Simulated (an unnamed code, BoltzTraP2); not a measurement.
# BaCaSe2 (invented, alpha-NaFeO2 type): band edges, effective masses and transport, part 3 of 3

Aim: where do the bands of BaCaSe2 (invented, alpha-NaFeO2 type) have their extrema, how heavy are electrons and holes, and what Seebeck coefficient follows?

unnamed code; DFT PBEsol, scalar-relativistic, plane waves, PAW.

So far, hole density-of-states mass at 300 K (m_e): step 8 (transport from the interpolated bands) 0.64.

## 9. BoltzTraP2

BoltzTraP2 reads the same dense bands, as an independent check.

This step: DFT PBEsol, scalar-relativistic, plane waves, PAW; rigid bands, constant relaxation time (BoltzTraP2 26.3.1).

Run with:

```bash
> btp2 -vv -n 2 interpolate -m 5 -e -0.1 -E 0.1 boltztrap.boltztrap
> btp2 -vv -n 2 integrate interpolation.bt2 300:1000:300
```

Numbers of over 12 decimals in the logs are rounded to 6 here.

The program printed:

```text
[... loader messages cut ...]
INFO    │ successfully loaded a VASP calculation
INFO    │ Fermi energy: 0.288653
INFO    │ Number of independent second-order linear response tensors: 2
INFO    │ Nvalence (before BANDANA) = 52.0
INFO    │ BANDANA output
INFO    │ 21 0.176253 0.219989 True
INFO    │ 22 0.193584 0.227284 True
INFO    │ 23 0.204475 0.254110 True
INFO    │ 24 0.214341 0.254110 True
INFO    │ 25 0.222273 0.257397 True
INFO    │ 26 0.319910 0.401224 True
INFO    │ 27 0.366196 0.431292 True
INFO    │ 28 0.387156 0.455862 True
INFO    │ 29 0.387156 0.463269 True
INFO    │ Nvalence (after BANDANA chops off low and high lying bands) = 10.0
INFO    │ there are 580 irreducible k points in the input
INFO    │ 2900 irreducible k points have been requested
INFO    │ 12 unique rotations
INFO    │ 34800 total k points in the sphere
INFO    │ 3055 irreducible k points have been generated
INFO    │ the interpolation took 1.58 s
INFO    │ about to save the results to <dir>
INFO    │ saving the results took 0.217 s
INFO    │ successfully loaded a BT2 calculation
INFO    │ Fermi energy: 0.288653
INFO    │ sucessfully loaded interpolation.bt2
INFO    │ rebuilding the bands took 2.9 s
INFO    │ computing the DOS took 1.1 s
INFO    │ smoothing the DOS took 0.000757 s
INFO    │ Temperatures: [300. 600. 900.]
INFO    │ Fermi level from DFT: 0.288653
INFO    │ Refined Fermi level: 0.288669
INFO    │ Intrinsic chemical potential for each T: [0.28866874 0.28866874 0.28866874]
INFO    │ Chemical potentials: [0.20251377 0.20298845 0.20346313 0.20393782 0.2044125  0.20488718
INFO    │  ...
INFO    │ computing the FD moments took 0.22 s
INFO    │ trace output file: interpolation.trace
INFO    │ conductivity/seebeck output file: interpolation.condtens
INFO    │ Hall coefficient output file: interpolation.halltens
INFO    │ JSON output file: interpolation.btj
```

Elapsed: 12 s, on 2 threads of Intel Xeon Platinum 8259CL at 2.50GHz (Skylake/Cascade Lake), shared host; peak memory 1.3 GiB; 15 s of CPU time.

Resolved: 1.6 or more steps of the interpolation mesh to the thermal or Fermi wavevector, and some 400 points in the thermal shell; interpolated between the rows of .condtens and .halltens to the stated doping; y agrees with x. Transport, by row:

```csv
T (K),"doping (cm^-3, + holes)",mu - E_VBM (eV),S x (uV/K),S z (uV/K),sigma/tau x (1/(Ω m s)),sigma/tau z (1/(Ω m s)),kappa_e/tau x (W/(m K s)),kappa_e/tau z (W/(m K s)),"R_H xyz, B along z (cm³/C)",resolved by the mesh
300,-1.00e21,2.042,-30.9,-30.4,6.26e19,6.21e19,4.45e14,4.43e14,-0.00552,yes
300,-3.00e20,1.857,-67.4,-67,2.00e19,2.03e19,1.35e14,1.37e14,-0.0184,yes
300,-1.00e20,1.77,-122,-120.6,6.81e18,6.98e18,4.30e13,4.42e13,-0.0559,yes
300,-3.00e19,1.715,-205.9,-204.8,2.08e18,2.15e18,1.22e13,1.25e13,-0.187,yes
300,-1.00e19,1.679,-293.8,-293,6.98e17,7.21e17,3.99e12,4.07e12,-0.561,yes
300,-1.00e18,1.617,-488.6,-488.4,7.02e16,7.24e16,3.95e11,4.01e11,-5.6,yes
300,1.00e18,0.0657,491.3,438.2,3.56e16,5.83e16,2.98e11,3.74e11,6.11,yes
300,1.00e19,0.0019,305.6,252,3.53e17,5.44e17,2.90e12,3.64e12,0.609,yes
300,3.00e19,-0.0341,230.6,179.3,1.06e18,1.45e18,8.29e12,1.04e13,0.203,yes
300,1.00e20,-0.0838,161.4,129.9,3.55e18,3.80e18,2.52e13,2.96e13,0.0639,yes
300,3.00e20,-0.1454,104.1,97.7,1.06e19,9.68e18,7.10e13,6.96e13,0.0238,yes
300,1.00e21,-0.253,54.5,57.1,3.23e19,2.93e19,2.25e14,2.10e14,0.00723,yes
600,-1.00e21,2.035,-61.3,-60.2,6.18e19,6.14e19,8.41e14,8.36e14,-0.00554,yes
600,-3.00e20,1.842,-121.7,-120.2,1.96e19,1.99e19,2.45e14,2.46e14,-0.0185,yes
600,-1.00e20,1.741,-197.4,-195.9,6.68e18,6.80e18,7.86e13,7.94e13,-0.0556,yes
600,-3.00e19,1.662,-293.1,-291.6,2.02e18,2.07e18,2.31e13,2.33e13,-0.186,yes
600,-1.00e19,1.6,-385.3,-383.8,6.76e17,6.92e17,7.62e12,7.71e12,-0.558,yes
600,-1.00e18,1.479,-582.5,-581,6.77e16,6.93e16,7.58e11,7.67e11,-5.58,yes
600,1.00e18,0.2145,637.6,604.6,3.43e16,3.82e16,4.59e11,5.69e11,6.73,yes
600,1.00e19,0.094,441.1,409.7,3.42e17,3.77e17,4.56e12,5.63e12,0.675,yes
600,3.00e19,0.0341,349.9,322.2,1.02e18,1.10e18,1.35e13,1.64e13,0.226,yes
600,1.00e20,-0.0377,255.5,237.5,3.39e18,3.41e18,4.33e13,5.04e13,0.0692,yes
600,3.00e20,-0.1163,177.2,173.4,9.95e18,9.36e18,1.24e14,1.33e14,0.0239,yes
600,1.00e21,-0.2343,106,114.1,3.03e19,2.83e19,3.93e14,4.03e14,0.00738,yes
900,-1.00e21,2.024,-89.2,-87.5,6.09e19,6.04e19,1.19e15,1.17e15,-0.00555,yes
900,-3.00e20,1.817,-163.2,-161.3,1.93e19,1.94e19,3.43e14,3.41e14,-0.0185,yes
900,-1.00e20,1.696,-246.7,-244.8,6.53e18,6.61e18,1.12e14,1.11e14,-0.0556,yes
900,-3.00e19,1.589,-346.1,-344.1,1.97e18,2.00e18,3.31e13,3.31e13,-0.185,yes
900,-1.00e19,1.5,-439.4,-437.5,6.59e17,6.69e17,1.10e13,1.10e13,-0.557,yes
900,-1.00e18,1.319,-637.2,-635.2,6.60e16,6.70e16,1.09e12,1.09e12,-5.57,yes
900,1.00e18,0.398,710.1,701.4,3.11e16,3.16e16,5.56e11,6.73e11,7.23,yes
900,1.00e19,0.2187,512.3,504.2,3.11e17,3.14e17,5.55e12,6.70e12,0.724,yes
900,3.00e19,0.1318,418.8,412,9.30e17,9.34e17,1.65e13,1.98e13,0.242,yes
900,1.00e20,0.0327,318.9,315.8,3.07e18,3.04e18,5.43e13,6.37e13,0.0732,yes
900,3.00e20,-0.0669,233,236.5,8.96e18,8.67e18,1.57e14,1.78e14,0.0249,yes
900,1.00e21,-0.1996,150.9,162.5,2.72e19,2.65e19,4.85e14,5.25e14,0.00769,yes
```

Where its mesh resolves the carriers it lies within 3 µV/K of the own sums, in the mean over directions.

## 10. Results

```yaml
gap: 1.701 eV, indirect
valence_band_maximum: Γ
conduction_band_minimum: F
electron_masses_m: 0.278, 0.292, 1.33
electron_valleys: 3
hole_masses_m: 0.225, 0.634, 0.634
seebeck_coefficient_at_300_k_n_type_1e19_cm_minus3_x_y_z: -296, -296, -296 µV/K
seebeck_coefficient_at_300_k_p_type_1e19_cm_minus3_x_y_z: 306, 306, 251 µV/K
```

BaCaSe2 (invented, alpha-NaFeO2 type) has an indirect gap of 1.70 eV at this level, from Γ to F, with conductivity masses of 0.39 mₑ (from the curvature) for electrons and 0.40 mₑ for holes. The conduction valley is strongly anisotropic: its heaviest mass is 4.8 times its lightest. At 1e20 cm⁻³ and 300 K the power factor over τ is larger for electrons, by a factor of 1.2; equal relaxation times are assumed, which favours heavy bands. BoltzTraP2 and the finer own interpolation differ by 0 µV/K in the median over 36 shared points, 3 at most. Between 1e17 and 1e18 cm⁻³ the Seebeck coefficient of holes falls by 197 µV/K, the (k/e) ln 10 = 198 µV/K a decade of a non-degenerate gas. At 300 K and 1e18 cm⁻³ the holes give a Lorenz number of 2.50e-8 V²/K², against 1.86e-8 for one parabolic band: non-parabolic or further bands raise it, and so does an edge that the interpolation resolves poorly, so the value is rough. Semilocal functionals usually give gaps that are too small, and light masses that are too light along with them. Spin–orbit coupling is left out, which can shift and split bands of the heavier elements. The structure was built on a prototype and is not known to exist; its stability against other structures was not tested.

[Launcher and loader lines and one remark on files are left out of these logs.]

[Logs are printed without paths, hosts, clocks, repeated set-up lines and the standing remarks that a program may print on its own settings, such as how far it seeks lower states.]

[Hosts, paths, dates, database ids (printed as entryN), source tags and the programs' standing remarks are cut or masked in the printed files.]
